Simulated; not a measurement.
# HfSiO4 (Hafnon, I4_1/amd): lattice thermal conductivity, part 2 of 4

Wanted: κ(T), lifetimes and mean free paths for HfSiO4 (Hafnon).

DFT LDA, scalar-relativistic, plane waves, PAW; PAW set soft_1.

So far. Step 2 (A first coarse run): The start is under -4.8 GPa at this level and looks like an insulator or semiconductor on this mesh. Step 4 (Relaxing to small residual forces and stress): The residual pressure is -0.0034 GPa, small enough for phonons.

## (5) A faulty attempt

This input was changed on purpose, to see how the program answers.

Contents of input.yaml:

```yaml
crystal:
  lattice:
    - [-3.2619649915, 3.2619649915, 2.9616037083]
    - [3.2619649915, -3.2619649915, 2.9616037083]
    - [3.2619649915, 3.2619649915, -2.9616037083]
  atoms:
    - { symbol: Hf, position: [0.75, 0.25, 0.5] }
    - { symbol: Hf, position: [0.0, 0.0, 0.0] }
    - { symbol: Si, position: [0.25, 0.75, 0.5] }
    - { symbol: Si, position: [0.5, 0.5, 0.0] }
    - { symbol: O, position: [0.1330008516, 0.3180574533, 0.8149433983] }
    - { symbol: O, position: [0.0680574533, 0.753114055, 0.6850566017] }
    - { symbol: O, position: [0.503114055, 0.3180574533, 0.1850566017] }
    - { symbol: O, position: [0.0680574533, 0.3830008516, 0.3149433983] }
    - { symbol: O, position: [0.6169991484, 0.9319425467, 0.6850566017] }
    - { symbol: O, position: [0.6819425467, 0.8669991484, 0.1850566017] }
    - { symbol: O, position: [0.246885945, 0.9319425467, 0.3149433983] }
    - { symbol: O, position: [0.6819425467, 0.4968859451, 0.8149433983] }
kpoints:
  mp_grid: { grid: [6, 6, 6] }
hamiltonian:
  xc: lda
  pseudopotentials: { kind: paw, paw: { folder: soft_1 }, xc_functional: pbe }
scf:
  occupations: { method: fixed }
  lower_state_search: "off"
  max_iter: 100
output:
  eigenvalues: true
phonons:
  supercell: [2, 2, 2]
  dielectric: false
  third_order: { supercell: [2, 2, 2], pair_cutoff: 2.166 }
  lattice_thermal_conductivity:
    qmesh: [7, 7, 7]
    temperatures: [300]
    isotope_mass_variance:
      - { species: Hf, variance: 5.254e-05 }
      - { species: O, variance: 3.359e-05 }
      - { species: Si, variance: 0.0002007 }
    delta_function: { method: gaussian }
```

The run is started by

```bash
$ dft run input.yaml --threads 18 --pin off --max-ram 92160MiB --backend cuda --events-out ev --progress --plain --runs-dir out --max-vram 78GiB
```

Numbers of over 12 decimals in the logs are rounded to 6 here.

Log:

```text
Error: invalid value for `phonons.lattice_thermal_conductivity.delta_function.standard_deviation`: required by method: gaussian — the width has no default, since the result must be converged in it; set standard_deviation (e.g. 0.4 meV), or use method: tetrahedron, which has no width
```

Wall time 0.02 s (18 threads of Arm Neoverse V2, shared host); peak memory 0.035 GiB.

The input was rejected at the start.

The program's message: “Error: invalid value for `phonons.lattice_thermal_conductivity.delta_function.standard_deviation`: required by method: gaussian — the width has no default, since the result must be converged in it; se …”

The fault put into the input: a Gaussian without its width.

## (6) A first try at the third-order batch, pair cutoff 3.149 Å, distances inside cutoff 6

This batch did not finish: the script that drives the runs cut it off, as soon as it could not fit the time left for it.

Edit input.yaml of step 5 so:

```diff
@@ -26,3 +26,2 @@
   lower_state_search: "off"
-  max_iter: 100
 output:
@@ -30,8 +29,15 @@
 phonons:
+  method: fd
+  dielectric: true
   supercell: [2, 2, 2]
-  dielectric: false
-  third_order: { supercell: [2, 2, 2], pair_cutoff: 2.166 }
+  temperatures: { t_max: 1000, t_step: 50 }
+  qpath:
+    path:
+      - [[0.0, 0.0, 0.0], [0.0, 0.0, 0.5], [-0.5, 0.5, 0.5], [0.0, 0.0, 0.0], [0.45607974, 0.45607974, -0.45607974], [0.25, 0.25, 0.25], [0.0, 0.5, 0.0], [-0.45607974, 0.54392026, 0.45607974], [-0.5, 0.5, 0.5]]
+      - [[0.0, 0.0, 0.5], [0.25, 0.25, 0.25]]
+    npoints: 10
+  third_order: { supercell: [2, 2, 2], pair_cutoff: 3.149 }
   lattice_thermal_conductivity:
-    qmesh: [7, 7, 7]
-    temperatures: [300]
+    qmesh: [9, 9, 9]
+    temperatures: [100.0, 150.0, 200.0, 300.0, 400.0, 500.0, 600.0, 800.0]
     isotope_mass_variance:
@@ -40,2 +46 @@
       - { species: Si, variance: 0.0002007 }
-    delta_function: { method: gaussian }
```

Log:

```text
Warning: phonons: the dynamical matrix that this run interpolates holds no multipole term above the dipole-dipole one, and a site of this crystal is no centre of inversion, so its interpolated transverse optical and acoustic branches and sound speeds can stay off near Gamma, and the density of states and the thermodynamics with them. What a run solves at a wave vector of phonons.qpoints, Gamma apart, where the deck admits one, is free of this, and under fd what a larger phonons.supercell samples
Warning: phonons.dielectric: true without phonons.rigid_motions: the static dielectric tensor ε⁰ will be withheld (ε∞, Z* and the rows of modes are given); for a crystal or a slab, whose only rigid motions are the translations, set phonons.rigid_motions: translations
Warning: phonons.third_order: as it is cut ahead of every solve, the batch solves 474 displaced supercells where 372 would do. It runs under 8 of the 128 operations that the crystal's space group holds on the batch's supercell: the run's FFT boxes carry no more. The force constants lose no accuracy. For the smaller batch, try basis.xc_grid above 1 where it is 1, a denser FFT box (accuracy: high where it is lower, or a larger basis.ecutrho_ratio), or the same crystal shifted so that one of its atoms lies at the cell's origin: each can bring back operations that the batch needs, and none is sure to; [rest of the remark cut]
Engine: dft, aarch64-unknown-linux-gnu
Pseudopotentials: kind: paw
Pseudopotential: Hf, paw, valence charge 26, recommended cutoff 420 eV (normal), soft_1/Hf.paw
Pseudopotential: Si, paw, valence charge 4, recommended cutoff 420 eV (normal), soft_1/Si.paw
Pseudopotential: O, paw, valence charge 6, recommended cutoff 420 eV (normal), soft_1/O.paw
Functional definition: SPW92
  exchange = slater_x
  correlation = pw_c
[...]
Crystal: 96 atoms, lattice volume = 1008.406 Å³
Basis set: ecut = 420 eV, 19783 PW (Γ)
Bands: 528, of which v1, the nominal top of the filled ones, is band 432 counted from 1 (431 counted from 0)
Symmetry: 128 space group operations
k-points: 6 of 27
Non-local potential: Hf, projectors of the file, l = 0: 3, l = 1: 2, l = 2: 2, l = 3: 3
Non-local potential: Si, projectors of the file, l = 0: 2, l = 1: 2, l = 2: 1
Non-local potential: O, projectors of the file, l = 0: 2, l = 1: 2, l = 2: 1
PAW form: soft (Blöchl's): semilocal exchange-correlation on the pseudo side does not see the compensation charge
PAW frozen core: Hf, regenerated for the run's functional, and the local potential with it (the file was generated under x = pbe(κ = 0.804, μ = 0.219515), c = pbe(β = 0.066725))
PAW frozen core: Si, regenerated for the run's functional, and the local potential with it (the file was generated under x = pbe(κ = 0.804, μ = 0.219515), c = pbe(β = 0.066725))
[...]
SCF iter   2: F=-293069.788624 eV  HF=-293069.788624 eV  |F-HF|=0.00e0  |Δ(HF+E_count)|=  5.82e-11  Δρ=3.60e-8  dr2=1.40e-11  ethr=1.00e-12  ⟨swp⟩=4.0  Hψ=9074  notcnv=0
SCF 1 converged in 2 iterations: F = -293069.788624 eV  dr2 = 1.40e-11
[...]
concurrent solve slots: 17 of 18 are kept, ahead of what memory takes: no pass of the eigensolver takes more rounds on 17
[...]
Bands: 66, of which v1, the nominal top of the filled ones, is band 54 counted from 1 (53 counted from 0)
Symmetry: 16 space group operations
k-points: 68 of 216 (irreducible under 2 space group operations, time reversal used)
[...]
eigensolver tolerance schedule: the retry pair's looser diagonalisation over-reported the residual by 574289.33 of it (diagonalisation noise at an unbounded share of the residual, at the tolerance the schedule requests for it); recorded, not acted on — ethr = c·dr2/N_el stays at c = 1.0e-1
[...]
SCF 2 converged in 3 iterations: F = -36633.723582 eV  dr2 = 5.29e-11
[...]
NSCF: frozen V_eff on 1 k-points
[...]
NSCF: frozen V_eff on 1 k-points
[...]
DFPT response loops at Γ: preconditioner auto → none (the input reference at scf.mixing.eps_inf says where Resta's filter doesn't serve); β = 0.50; Broyden in place of MSR1
[...]
SCF 3 converged in 10 iterations: F = -293069.788546 eV  dr2 = 1.03e-12
[...]
SCF 4 converged in 9 iterations: F = -293069.788481 eV  dr2 = 4.11e-12
[...]
SCF 5 converged in 4 iterations: F = -293069.788480 eV  dr2 = 2.65e-12
[...]
SCF 6 converged in 9 iterations: F = -293069.788519 eV  dr2 = 1.71e-12
[...]
SCF 7 converged in 4 iterations: F = -293069.788519 eV  dr2 = 3.36e-12
[...]
SCF 8 converged in 9 iterations: F = -293069.788582 eV  dr2 = 1.69e-12
[...]
SCF 9 converged in 4 iterations: F = -293069.788581 eV  dr2 = 1.49e-12
[...]
eigensolver tolerance schedule: the retry pair's looser diagonalisation over-reported the residual by 192947.74 of it (diagonalisation noise at an unbounded share of the residual, at the tolerance the schedule requests for it); recorded, not acted on — ethr = c·dr2/N_el stays at c = 1.0e-1
[...]
SCF 10 converged in 4 iterations: F = -293069.788624 eV  dr2 = 2.88e-10
[...]
eigensolver tolerance schedule: the retry pair's looser diagonalisation over-reported the residual by 280076.16 of it (diagonalisation noise at an unbounded share of the residual, at the tolerance the schedule requests for it); recorded, not acted on — ethr = c·dr2/N_el stays at c = 1.0e-1
[...]
SCF 11 converged in 4 iterations: F = -293069.788624 eV  dr2 = 8.77e-10
[...]
SCF 12 converged in 9 iterations: F = -293069.777535 eV  dr2 = 8.14e-10
[...]
SCF 13 converged in 10 iterations: F = -293069.748188 eV  dr2 = 3.49e-10
[...]
SCF 14 converged in 9 iterations: F = -293069.784560 eV  dr2 = 4.24e-10
[...]
```

It took 44 s on 1 × NVIDIA GB200 with 18 threads; peak memory 4.5 GiB.

The run was cut off at its time limit.

## (7) A first try at the third-order batch, pair cutoff 2.166 Å, distances inside cutoff 2

This batch did not finish: the script that drives the runs cut it off, as soon as it could not fit the time left for it.

Edit input.yaml of step 6 so:

```diff
@@ -38,3 +38,3 @@
     npoints: 10
-  third_order: { supercell: [2, 2, 2], pair_cutoff: 3.149 }
+  third_order: { supercell: [2, 2, 2], pair_cutoff: 2.166 }
   lattice_thermal_conductivity:
```

Log:

```text
Warning: phonons: the dynamical matrix that this run interpolates holds no multipole term above the dipole-dipole one, and a site of this crystal is no centre of inversion, so its interpolated transverse optical and acoustic branches and sound speeds can stay off near Gamma, and the density of states and the thermodynamics with them. What a run solves at a wave vector of phonons.qpoints, Gamma apart, where the deck admits one, is free of this, and under fd what a larger phonons.supercell samples
Warning: phonons.dielectric: true without phonons.rigid_motions: the static dielectric tensor ε⁰ will be withheld (ε∞, Z* and the rows of modes are given); for a crystal or a slab, whose only rigid motions are the translations, set phonons.rigid_motions: translations
Warning: phonons.third_order: as it is cut ahead of every solve, the batch solves 150 displaced supercells where 118 would do. It runs under 8 of the 128 operations that the crystal's space group holds on the batch's supercell: the run's FFT boxes carry no more. The force constants lose no accuracy. For the smaller batch, try basis.xc_grid above 1 where it is 1, a denser FFT box (accuracy: high where it is lower, or a larger basis.ecutrho_ratio), or the same crystal shifted so that one of its atoms lies at the cell's origin: each can bring back operations that the batch needs, and none is sure to; [rest of the remark cut]
Engine: dft, aarch64-unknown-linux-gnu
Pseudopotentials: kind: paw
Pseudopotential: Hf, paw, valence charge 26, recommended cutoff 420 eV (normal), soft_1/Hf.paw
Pseudopotential: Si, paw, valence charge 4, recommended cutoff 420 eV (normal), soft_1/Si.paw
Pseudopotential: O, paw, valence charge 6, recommended cutoff 420 eV (normal), soft_1/O.paw
Functional definition: SPW92
  exchange = slater_x
  correlation = pw_c
[...]
Crystal: 96 atoms, lattice volume = 1008.406 Å³
Basis set: ecut = 420 eV, 19783 PW (Γ)
Bands: 528, of which v1, the nominal top of the filled ones, is band 432 counted from 1 (431 counted from 0)
Symmetry: 128 space group operations
k-points: 6 of 27
Non-local potential: Hf, projectors of the file, l = 0: 3, l = 1: 2, l = 2: 2, l = 3: 3
Non-local potential: Si, projectors of the file, l = 0: 2, l = 1: 2, l = 2: 1
Non-local potential: O, projectors of the file, l = 0: 2, l = 1: 2, l = 2: 1
PAW form: soft (Blöchl's): semilocal exchange-correlation on the pseudo side does not see the compensation charge
PAW frozen core: Hf, regenerated for the run's functional, and the local potential with it (the file was generated under x = pbe(κ = 0.804, μ = 0.219515), c = pbe(β = 0.066725))
PAW frozen core: Si, regenerated for the run's functional, and the local potential with it (the file was generated under x = pbe(κ = 0.804, μ = 0.219515), c = pbe(β = 0.066725))
[...]
SCF iter   1: F=—  HF=-293069.788624 eV  |F-HF|=—  |Δ(HF+E_count)|=         —  Δρ=6.28e-8  dr2=3.64e-11  ethr=1.00e-12  ⟨swp⟩=3.0  Hψ=7825  notcnv=0
preconditioner: auto → Resta (q_TF=auto, 2.659 Å⁻¹)  ε∞=4.7  [insulator: Δε(μ)=5.424 eV  Ē_g=17.637 eV  n_scr=328 (ndim 8)  ℏωp=33.7 eV  f_vac=0.032  ε∞_Penn≈4.7]
SCF iter   2: F=-293069.788624 eV  HF=-293069.788624 eV  |F-HF|=0.00e0  |Δ(HF+E_count)|=  5.82e-11  Δρ=3.60e-8  dr2=1.40e-11  ethr=1.00e-12  ⟨swp⟩=4.0  Hψ=9074  notcnv=0
SCF 1 converged in 2 iterations: F = -293069.788624 eV  dr2 = 1.40e-11
[...]
concurrent solve slots: 17 of 18 are kept, ahead of what memory takes: no pass of the eigensolver takes more rounds on 17
[...]
Bands: 66, of which v1, the nominal top of the filled ones, is band 54 counted from 1 (53 counted from 0)
Symmetry: 16 space group operations
k-points: 68 of 216 (irreducible under 2 space group operations, time reversal used)
[...]
eigensolver tolerance schedule: the retry pair's looser diagonalisation over-reported the residual by 574289.33 of it (diagonalisation noise at an unbounded share of the residual, at the tolerance the schedule requests for it); recorded, not acted on — ethr = c·dr2/N_el stays at c = 1.0e-1
[...]
SCF 2 converged in 3 iterations: F = -36633.723582 eV  dr2 = 5.29e-11
[...]
NSCF: frozen V_eff on 1 k-points
[...]
NSCF: frozen V_eff on 1 k-points
[...]
DFPT response loops at Γ: preconditioner auto → none (the input reference at scf.mixing.eps_inf says where Resta's filter doesn't serve); β = 0.50; Broyden in place of MSR1
[...]
SCF 3 converged in 10 iterations: F = -293069.788546 eV  dr2 = 1.03e-12
[...]
SCF 4 converged in 9 iterations: F = -293069.788481 eV  dr2 = 4.11e-12
[...]
SCF 5 converged in 4 iterations: F = -293069.788480 eV  dr2 = 2.65e-12
[...]
SCF 6 converged in 9 iterations: F = -293069.788519 eV  dr2 = 1.71e-12
[...]
SCF 7 converged in 4 iterations: F = -293069.788519 eV  dr2 = 3.36e-12
[...]
SCF 8 converged in 9 iterations: F = -293069.788582 eV  dr2 = 1.69e-12
[...]
eigensolver tolerance schedule: the retry pair's looser diagonalisation over-reported the residual by 192947.74 of it (diagonalisation noise at an unbounded share of the residual, at the tolerance the schedule requests for it); recorded, not acted on — ethr = c·dr2/N_el stays at c = 1.0e-1
[...]
eigensolver tolerance schedule: the retry pair's looser diagonalisation over-reported the residual by 280076.16 of it (diagonalisation noise at an unbounded share of the residual, at the tolerance the schedule requests for it); recorded, not acted on — ethr = c·dr2/N_el stays at c = 1.0e-1
[...]
SCF 14 converged in 9 iterations: F = -293069.784560 eV  dr2 = 4.24e-10
[...]
SCF 15 converged in 10 iterations: F = -293069.766346 eV  dr2 = 1.83e-10
[...]
SCF 16 converged in 10 iterations: F = -293069.766346 eV  dr2 = 1.88e-10
[...]
SCF 17 converged in 10 iterations: F = -293069.753712 eV  dr2 = 2.49e-10
[...]
```

Run time: 55 s. Hardware: 1 × NVIDIA GB200 with 18 threads; peak memory 4.6 GiB.

The run was cut off at its time limit.

(Continued in part 3 of 4.)

[Logs are printed without paths, hosts, clocks, repeated set-up lines and the standing remarks that a program may print on its own settings, such as how far it seeks lower states.]

[Hosts, paths, dates, database ids (printed as entryN), source tags and the programs' standing remarks are cut or masked in the printed files.]

[A step with changed settings may run another functional than the one named; its input shows which.]
